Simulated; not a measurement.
# Simulated STM of Rh(511), part 2 of 3

Wanted: filled- and empty-state images of Rh(511).

Plane-wave DFT, PBEsol, built-in PAW (the session's first sound run).

So far, work function, upper face (eV): step 2 (relaxing the slab) 5.03.

## Step 3: Images and spectra

This step: plane-wave DFT, PBEsol, built-in PAW; Tersoff-Hamann images.

In the Tersoff-Hamann model the current follows the density of the states between the Fermi level and the bias, at the tip's place. That density is a faint tail, so the mesh is dense, empty bands are added and converged tightly, and narrow windows give the spectrum.

Input file input.yaml:

```yaml
crystal:
  lattice:
    - [2.68700577, -1.0e-09, 0.0]
    - [-1.3435028825, 6.9810457705, 0.0]
    - [0.0, 0.0, 24.3131034097]
  atoms:
    - { symbol: Rh, position: [0.555555555, 0.11111111, 0.3496057191] }
    - { symbol: Rh, position: [0.74074074, 0.48148148, 0.3796845752] }
    - { symbol: Rh, position: [0.925925925, 0.85185185, 0.4097634314] }
    - { symbol: Rh, position: [0.1128152803, 0.2250718844, 0.4360564158] }
    - { symbol: Rh, position: [0.2983659825, 0.5966166464, 0.4662169874] }
    - { symbol: Rh, position: [0.4831517688, 0.9658933124, 0.4975856288] }
    - { symbol: Rh, position: [0.6650202611, 0.3289179476, 0.5261221795] }
    - { symbol: Rh, position: [0.8509105974, 0.7012003683, 0.5550578686] }
    - { symbol: Rh, position: [0.0397294607, 0.0785792199, 0.5877823016] }
    - { symbol: Rh, position: [0.2247853394, 0.4483149329, 0.6122393683] }
    - { symbol: Rh, position: [0.4081435979, 0.8153812671, 0.6398452859] }
kpoints:
  mp_grid: { grid: [22, 10, 1] }
hamiltonian:
  xc: pbesol
scf:
  occupations: { method: fermi_dirac, width: 0.05 }
  convergence: { dr2_threshold: 1.0e-09 }
  n_extra_bands: 23
efield:
  axis: 3
  dipole_correction: true
  ramp_position: 0.97
  ramp_width: 0.06
output:
  band_densities:
    - { e_range: [-0.2, 0] }
    - { e_range: [-0.7, 0] }
    - { e_range: [-1.5, 0] }
    - { e_range: [0, 0.2] }
    - { e_range: [0, 0.7] }
    - { e_range: [0, 1.5] }
    - { e_range: [-2.0, -1.8] }
    - { e_range: [-1.8, -1.6] }
    - { e_range: [-1.6, -1.4] }
    - { e_range: [-1.4, -1.2] }
    - { e_range: [-1.2, -1.0] }
    - { e_range: [-1.0, -0.8] }
    - { e_range: [-0.8, -0.6] }
    - { e_range: [-0.6, -0.4] }
    - { e_range: [-0.4, -0.2] }
    - { e_range: [0.2, 0.4] }
    - { e_range: [0.4, 0.6] }
    - { e_range: [0.6, 0.8] }
    - { e_range: [0.8, 1.0] }
    - { e_range: [1.0, 1.2] }
    - { e_range: [1.2, 1.4] }
    - { e_range: [1.4, 1.6] }
    - { e_range: [1.6, 1.8] }
    - { e_range: [1.8, 2.0] }
  band_residual_tolerance: 0.0001
  dos: { projected: true, e_range: [-5, 4] }
  write_potential: true
  write_density: true
  volumetric_format: npy
```

The run is started by

```console
$ dft run input.yaml --threads 4 --pin off --max-ram 6144MiB --backend cpu --events-out ev --progress --plain --runs-dir out
```

Numbers of over 12 decimals in the logs are rounded to 6 here.

What it wrote:

```text
[...]
Crystal: 11 atoms, lattice volume = 456.068 Å³
Basis set: ecut = 420 eV, 8983 PW (Γ)
Bands: 117, of which v1, the nominal top of the filled ones, is band 94 counted from 1 (93 counted from 0)
Symmetry: 1 space group operations
[...]
k-points: 112 of 220 (time reversal used)
[...]
SCF iter   1: F=—  HF=-69719.384068 eV  |F-HF|=—  |Δ(HF+E_count)|=         —  Δρ=1.00e-2  dr2=1.14e0  ethr=1.77e-3  p=-0.009 e·Å  D=-3.64e-3 V/Å  ΔV_dip=0.09 eV  dr2_dipole=1.21e-2  V_vac-E_F(+/−)=4.72/4.63 eV  ⟨swp⟩=8.1  Hψ=59618  notcnv=0  defer=606
[...]
SCF iter  12: F=-69719.305263 eV  HF=-69719.305263 eV  |F-HF|=2.18e-10  |Δ(HF+E_count)|=   3.61e-9  Δρ=1.59e-7  dr2=1.71e-10  ethr=1.00e-12  p=-0.008 e·Å  D=-3.36e-3 V/Å  ΔV_dip=0.08 eV  dr2_dipole=5.02e-13  V_vac-E_F(+/−)=5.04/4.96 eV  ⟨swp⟩=4.6  Hψ=28306  notcnv=0
SCF 1 converged in 12 iterations: F = -69719.305263 eV  dr2 = 1.71e-10
[...]
NSCF: frozen V_eff on 27 k-points
efield: sawtooth ramp at fractional position 0.9700 (kept from the solve that this one continues, or follows in the run), width 0.0600; the density the first Hamiltonian is built on has a dipole p = -0.008 e·Å; the dipole correction subtracts the counter field D = -3.36e-3 V/Å, which shifts the + side's vacuum level by +0.08 eV against the − side's; the planar-averaged density in the ramp window peaks in size at 1.4e-6 e/Å³
WARN: The output density's exchange-correlation potential varies sharply where the density is thin. Do not read a vacuum level from v_tot or v_xc, or from such a field of the output density. On a cell that repeats whose density bears no net charge and no dipole along the vacuum's axis use v_es (v_loc + v_h of the components); under efield.dipole_correction with no amplitude use v_es + v_field, which holds any externa [...]
SCF converged after 12 iterations
Free energy (F): -69719.305263 eV
[...]
Internal energy: -69719.154173 eV  (E = F + TS)
E sigma→0 (E₀):  -69719.229718 eV
Entropy (-TS):   -0.151090 eV (-13.735 meV/atom)
Fermi energy:    4.037404 eV
Dipole field:    D = -0.003358 V/Å  (p = -0.008463 e·Å, saw-weighted, corrected)
Work function:   Φ+ = 5.0386 eV   Φ− = 4.9570 eV
[...]
--- Band table (eV; the first three rows and the last of 112) ---
  k-point 0: bands = [... 90 lower, 3.5253, 3.6462, 3.6552, 3.7087, 3.7963, 3.9386, 4.2303, 4.3160, ... 19 higher]
  k-point 1: bands = [... 90 lower, 3.5747, 3.5867, 3.6402, 3.7568, 3.8442, 3.9803, 4.2250, 4.3572, ... 19 higher]
  k-point 2: bands = [... 90 lower, 3.5297, 3.6998, 3.7715, 3.8068, 3.9156, 4.0414, 4.2162, 4.3019, ... 19 higher]
  k-point 111: bands = [... 90 lower, 4.2788, 4.3733, 4.4834, 4.5592, 4.6382, 4.7643, 4.8471, 5.0684, ... 19 higher]
--- Band densities, each state counted as filled ---
  window                                       electrons  max residual (eV)  cut levels
  e_range: [-0.2, 0]                            3.454545             2.9e-6           0
  e_range: [-0.7, 0]                           12.463636             2.9e-6           0
  e_range: [-1.5, 0]                           26.763636             2.9e-6           0
  e_range: [0, 0.2]                             3.681818             4.1e-5           0
  e_range: [0, 0.7]                            13.454545             4.8e-5           0
  e_range: [0, 1.5]                            18.863636             4.8e-5           0
  e_range: [-2, -1.8]                           3.781818             2.2e-6           0
  e_range: [-1.8, -1.6]                         3.281818             2.1e-6           0
  e_range: [-1.6, -1.4]                         2.936364             2.1e-6           0
  e_range: [-1.4, -1.2]                         3.545455             2.1e-6           0
  e_range: [-1.2, -1]                           3.645455             2.2e-6           0
  e_range: [-1, -0.8]                           3.536364             2.3e-6           0
  e_range: [-0.8, -0.6]                         3.981818             2.6e-6           0
  e_range: [-0.6, -0.4]                         3.209091             2.1e-6           0
  e_range: [-0.4, -0.2]                         3.863636             2.3e-6           0
  e_range: [0.2, 0.4]                           3.936364             4.6e-5           0
  e_range: [0.4, 0.6]                           4.090909             4.8e-5           0
  e_range: [0.6, 0.8]                           3.563636             4.6e-5           0
  e_range: [0.8, 1]                             1.718182             3.9e-5           0
  e_range: [1, 1.2]                             0.963636             4.7e-5           0
  e_range: [1.2, 1.4]                           0.663636             3.7e-5           0
  e_range: [1.4, 1.6]                           0.636364             4.0e-5           0
  e_range: [1.6, 1.8]                           0.600000             3.5e-5           0
  e_range: [1.8, 2]                             0.563636             3.9e-5           0
```

Elapsed: 2.6 min, on 4 threads of Intel Xeon 6975P-C (Granite Rapids), shared host; peak memory 5.6 GiB; 10 min of CPU time.

Numbers from this step:

* energy at zero smearing: -69719.2297 eV
* work function, upper face: 5.039 eV
* work function, lower face: 4.957 eV
* dipole along the normal: -0.008463 e·Å
* decay constant at -0.2 V: 1.227 Å⁻¹
* decay constant at -0.7 V: 1.258 Å⁻¹
* decay constant at -1.5 V: 1.275 Å⁻¹
* decay constant at +0.2 V: 1.213 Å⁻¹
* decay constant at +0.7 V: 1.185 Å⁻¹
* decay constant at +1.5 V: 1.097 Å⁻¹
* step between the vacuum levels: 0.08164 eV

Tip height over the top atom over a1 and a2. Constant current at the density 4.761e-06 e/Å^3, sample bias +0.7 V.

Ten even steps from '0' (4.07 Å) to '9' (4.74 Å):
```
888888888888888888
999999999999999999
999999999999999999
999999999999999999
999999999999999999
999999999999999999
999999999999999999
888888888888888888
777777777777777777
666666666666666666
555555555555555555
444444444444444444
333333333333333333
222222222222222222
111111111111111111
000000000000000000
000000000000000000
000000000000000000
000000000000000000
111111111111111111
333333333333333333
444444444444444444
556666666666666665
777777777777777777
```
Columns: a1 from 0 to 0.944; rows upwards: a2 from 0 to 0.958.

Tip height over the top atom over a1 and a2. Constant current at the density 1.492e-05 e/Å^3, sample bias +1.5 V.

Values in Å, 12 rows by 16 columns, each cell a mean:
```
4.65 4.65 4.65 4.65 4.65 4.65 4.65 4.65 4.65 4.65 4.65 4.65 4.65 4.65 4.65 4.65
4.72 4.72 4.72 4.72 4.72 4.72 4.72 4.72 4.72 4.72 4.72 4.72 4.72 4.72 4.72 4.72
4.72 4.72 4.72 4.72 4.72 4.72 4.73 4.73 4.72 4.72 4.72 4.72 4.72 4.72 4.72 4.72
4.66 4.67 4.67 4.67 4.67 4.67 4.67 4.67 4.67 4.67 4.67 4.66 4.66 4.66 4.66 4.66
4.56 4.56 4.56 4.56 4.56 4.56 4.56 4.56 4.56 4.56 4.56 4.56 4.56 4.56 4.56 4.56
4.42 4.42 4.42 4.42 4.42 4.42 4.42 4.42 4.42 4.41 4.41 4.41 4.41 4.41 4.41 4.41
4.26 4.27 4.27 4.27 4.27 4.27 4.27 4.26 4.26 4.26 4.26 4.26 4.26 4.26 4.26 4.26
4.14 4.14 4.14 4.14 4.14 4.14 4.14 4.14 4.14 4.14 4.13 4.13 4.14 4.14 4.14 4.14
4.09 4.09 4.09 4.09 4.09 4.09 4.09 4.09 4.09 4.09 4.09 4.09 4.09 4.09 4.09 4.09
4.17 4.17 4.17 4.17 4.17 4.17 4.17 4.17 4.17 4.17 4.17 4.17 4.17 4.17 4.17 4.17
4.34 4.34 4.34 4.34 4.34 4.35 4.35 4.35 4.35 4.35 4.35 4.35 4.35 4.35 4.34 4.34
4.52 4.52 4.52 4.52 4.52 4.52 4.52 4.53 4.53 4.53 4.52 4.52 4.52 4.52 4.52 4.52
```
Columns: a1 from 0 to 0.944; rows upwards: a2 from 0 to 0.958.

Tip height over the top atom over a1 and a2. Constant current at the density 1.779e-04 e/Å^3, sample bias -0.7 V.

Values in Å, 12 rows by 16 columns, each cell a mean:
```
3.15 3.15 3.16 3.16 3.17 3.17 3.18 3.18 3.18 3.18 3.17 3.17 3.16 3.16 3.15 3.15
3.26 3.26 3.27 3.28 3.28 3.29 3.29 3.29 3.29 3.29 3.28 3.27 3.27 3.26 3.26 3.26
3.27 3.28 3.29 3.29 3.30 3.30 3.31 3.30 3.30 3.29 3.29 3.28 3.27 3.27 3.27 3.27
3.19 3.20 3.21 3.22 3.22 3.22 3.22 3.22 3.22 3.21 3.20 3.19 3.18 3.18 3.18 3.18
3.03 3.04 3.05 3.06 3.06 3.06 3.06 3.06 3.05 3.04 3.03 3.02 3.01 3.01 3.01 3.02
2.85 2.86 2.87 2.87 2.88 2.88 2.87 2.86 2.85 2.84 2.83 2.82 2.82 2.82 2.83 2.84
2.70 2.71 2.72 2.72 2.72 2.72 2.71 2.70 2.69 2.68 2.67 2.67 2.67 2.67 2.68 2.69
2.58 2.59 2.60 2.60 2.59 2.59 2.58 2.57 2.56 2.55 2.54 2.54 2.54 2.55 2.56 2.57
2.46 2.47 2.47 2.47 2.46 2.46 2.45 2.44 2.42 2.42 2.42 2.42 2.42 2.43 2.44 2.45
2.44 2.45 2.45 2.44 2.44 2.44 2.43 2.43 2.42 2.42 2.42 2.42 2.43 2.43 2.44 2.44
2.65 2.65 2.65 2.66 2.66 2.66 2.66 2.66 2.67 2.67 2.67 2.66 2.66 2.66 2.66 2.66
2.94 2.94 2.94 2.95 2.95 2.96 2.96 2.96 2.96 2.96 2.96 2.96 2.95 2.95 2.94 2.94
```
Columns: a1 from 0 to 0.944; rows upwards: a2 from 0 to 0.958.

Tip height over the top atom over a1 and a2. Constant current at the density 4.128e-06 e/Å^3, sample bias -0.7 V.

Ten even steps from '0' (4.07 Å) to '9' (4.73 Å):
```
888888888888888888
889999999999999888
999999999999999999
999999999999999999
999999999999999999
999999999999999999
999999999999999999
888888888888888888
777777777777777777
666666666666666666
555555555555555555
444444444444444444
333333333333333333
222222222222222222
111111111111111111
000000000000000000
000000000000000000
000000000000000000
000000000000000000
111111111111111111
333333333333333333
444444444444444444
555555556666555555
777777777777777777
```
Columns: a1 from 0 to 0.944; rows upwards: a2 from 0 to 0.958.

Density over a1 and a2. Constant height 4.5 Å over the top atom, sample bias +1.5 V.

Ten even steps from '0' (0.65 × 1e-5 e/Å³) to '9' (2.55 × 1e-5 e/Å³):
```
666667777777776666
888888888888888888
999999999999999999
999999999999999999
999999999999999999
999999999999999999
888888888888888888
777777777777777777
666666666666666666
444444444444444444
333333333333333333
222222222222222222
111111111111111111
111111111111111111
000000000000000000
000000000000000000
000000000000000000
000000000000000000
000000000000000000
000000000000000000
111111111111111111
222222222222222222
444444444444444444
555555555555555555
```
Columns: a1 from 0 to 0.944; rows upwards: a2 from 0 to 0.958.

The local density of states 4 A over the top atom by energy, zero at the Fermi level; values in e/(Å³ eV):

| energy (eV) | mean over the cell | over Rh (atom 11) |
| --- | --- | --- |
| -1.90 | 2.8e-6 | 4.4e-6 |
| -1.70 | 2.7e-6 | 4.3e-6 |
| -1.50 | 3.8e-6 | 7.2e-6 |
| -1.30 | 3.8e-6 | 6.0e-6 |
| -1.10 | 5.7e-6 | 7.7e-6 |
| -0.90 | 8.0e-6 | 1.3e-5 |
| -0.70 | 2.2e-5 | 4.0e-5 |
| -0.50 | 2.2e-5 | 4.3e-5 |
| -0.30 | 2.1e-5 | 4.5e-5 |
| -0.10 | 2.0e-5 | 3.9e-5 |
| 0.10 | 2.1e-5 | 3.9e-5 |
| 0.30 | 2.7e-5 | 5.3e-5 |
| 0.50 | 2.3e-5 | 4.5e-5 |
| 0.70 | 2.0e-5 | 3.9e-5 |
| 0.90 | 3.1e-5 | 5.5e-5 |
| 1.10 | 4.1e-5 | 7.2e-5 |
| 1.30 | 4.5e-5 | 7.8e-5 |
| 1.50 | 6.4e-5 | 1.1e-4 |
| 1.70 | 5.4e-5 | 9.1e-5 |
| 1.90 | 6.3e-5 | 1.0e-4 |

States from -0.7 to 0 eV. Table of planar mean of the window's density by height over the top atom:

| height over the top atom (Å) | planar mean of the window's density (e/Å³) |
| --- | --- |
| 1.50 | 0.00681 |
| 1.75 | 0.00381 |
| 2.00 | 0.00209 |
| 2.25 | 0.00113 |
| 2.50 | 6.1e-4 |
| 2.75 | 3.3e-4 |
| 3.00 | 1.8e-4 |
| 3.25 | 9.6e-5 |
| 3.50 | 5.1e-5 |
| 3.75 | 2.7e-5 |
| 4.00 | 1.5e-5 |
| 4.25 | 7.8e-6 |
| 4.50 | 4.1e-6 |
| 4.75 | 2.2e-6 |
| 5.00 | 1.2e-6 |
| 5.25 | 6.2e-7 |
| 5.50 | 3.3e-7 |
| 5.75 | 1.7e-7 |
| 6.00 | 9.3e-8 |
| 6.25 | 4.9e-8 |
| 6.50 | 2.6e-8 |
| 6.75 | 1.4e-8 |
| 7.00 | 7.6e-9 |

Projected DOS per atom over height of the atomic layer and energy from the Fermi level. Layers: Rh Rh Rh Rh Rh Rh Rh Rh Rh Rh Rh from below.

Ten even steps from '_' (0.15 states/eV) to '@' (2.54 states/eV), each cell a mean:
```
______________________
______________________
______________________
______________________
______________________
______________________
______________________
------::--::----------
**++******####****++**
####****==**==++**####
@@##++++==--==++++##%%
@@%%++++====++++++%%%%
%%##**--==++++--**####
##**==::======--++**##
@@%%**====--====**##@@
%%****====--====++++##
**##%%**##%%##**####++
====**==++**++++**++++
====++====++++==**==++
--==----==--==--==----
--++++##++--==##==++==
::==++##++==++##++==--
```
Columns: height of the atomic layer (Å) from 8.5 to 15.6 (not evenly spaced); rows upwards: energy from the Fermi level (eV) from -4.97 to 3.92.

Band density in the cb plane at fractional x = 0.483, with atoms of Rh within 0.2 Å of it.

Ten steps, logarithmic in the rise over the least value, from '0' (0.00 Å⁻³) to '9' (0.19 Å⁻³), each cell a mean:
```
00000001244431111137898621111245432100000000
00000001122221222125787520025778643100000000
00000000011122332113565311137999753210000000
00000000001122332112322222137999864210000000
00000000001112222134311234225897753210000000
00000000011111112457532345313565543100000000
00000000012222213578742355311233322100000000
00000000123344323678742343223433221000000000
00000000124566532477532111256653211000000000
00000000124567642244322211367764321000000000
00000000124578742112234531357764321000000000
00000000123466531221356763246654210000000000
00000001222333223432367874224433210000000000
00000012233321124542367764212222100000000000
00000012456664124532246642211111100000000000
00000023578996323421123321222211000000000000
00000023689998412222333211233221100000000000
00000013579998411124665311232221110000000000
00000012467765200137887521221122211000000000
```
Columns run along c (16.0 Å, from fractional 0.19 to 0.85 of the cell), rows up along b (7.1 Å). Atoms in or near the plane, at fractional coordinates: Rh at (0.35, 0.11), Rh at (0.50, 0.97), Rh at (0.64, 0.82).

Band density in the cb plane at fractional x = 0.483, with atoms of Rh within 0.2 Å of it.

Ten steps, logarithmic in the rise over the least value, from '0' (0.00 Å⁻³) to '9' (0.74 Å⁻³), each cell a mean:
```
00000011345431111147888631112345432100000000
00000001122221222135776520025778643100000000
00000000111122332113554321137999863210000000
00000000001122332112222222137999864210000000
00000000001112222234321233225888753210000000
00000000001112112456532344313565542100000000
00000000011222213578643344311233322100000000
00000000112344323577642333223333221000000000
00000000123456532477532111246653211000000000
00000000124567642244322211367764321000000000
00000000124577642112234542357654321000000000
00000000123456532211356763245544210000000000
00000001122233223332367764223332210000000000
00000011233331124432368764212222100000000000
00000012456664224432246643212211100000000000
00000013578996313321123321222211000000000000
00000013689997411222232211233221100000000000
00000013579997410124565311232222110000000000
00000012467765200136787521222223221000000000
```
Columns run along c (16.0 Å, from fractional 0.19 to 0.85 of the cell), rows up along b (7.1 Å). Atoms in or near the plane, at fractional coordinates: Rh at (0.35, 0.11), Rh at (0.50, 0.97), Rh at (0.64, 0.82).

Band density in the cb plane at fractional x = 0.483, with atoms of Rh within 0.2 Å of it.

Ten steps, logarithmic in the rise over the least value, from '0' (0.0 Å⁻³) to '9' (1.5 Å⁻³), each cell a mean:
```
00000001245432211247898631112345431000000000
00000000122222222135787631135778642100000000
00000000011222332123555321147999753100000000
00000000001123332222332222237999863200000000
00000000001122332334322233225898753100000000
00000000001122223466532344323565542100000000
00000000011233223678643344312333321100000000
00000000112344423577643333233433221000000000
00000000123466542477542222356654211000000000
00000000124567642344322222467764311000000000
00000000124577642122235542357764310000000000
00000000123456532222357763346653210000000000
00000001123333223332467864234432210000000000
00000001233432124433368864222222100000000000
00000012356764224432246653222221100000000000
00000013578986323322233332233221000000000000
00000013589997422222333212333321100000000000
00000013579997411135665312333222110000000000
00000012467775311247887522222222211000000000
```
Columns run along c (16.0 Å, from fractional 0.19 to 0.85 of the cell), rows up along b (7.1 Å). Atoms in or near the plane, at fractional coordinates: Rh at (0.35, 0.11), Rh at (0.50, 0.97), Rh at (0.64, 0.82).

By hand: a state at energy E under a flat barrier decays with κ = 0.512 √(barrier in eV) Å⁻¹. For the window at +0.2 V the mean barrier is 5.04 − (+0.10) = 4.94 eV, so κ = 1.14 Å⁻¹ for states at the zone centre; the fit gives 1.21 Å⁻¹. It is larger, as for states with momentum along the surface, which decay faster.

Over the biases and setpoints the corrugation runs from 0.55 to 0.96 Å.

(Part 2 of 3 ends here.)

[Logs are printed without paths, hosts, clocks, repeated set-up lines and the standing remarks that a program may print on its own settings, such as how far it seeks lower states.]

[Hosts, paths, dates, database ids (printed as entryN), source tags and the programs' standing remarks are cut or masked in the printed files.]
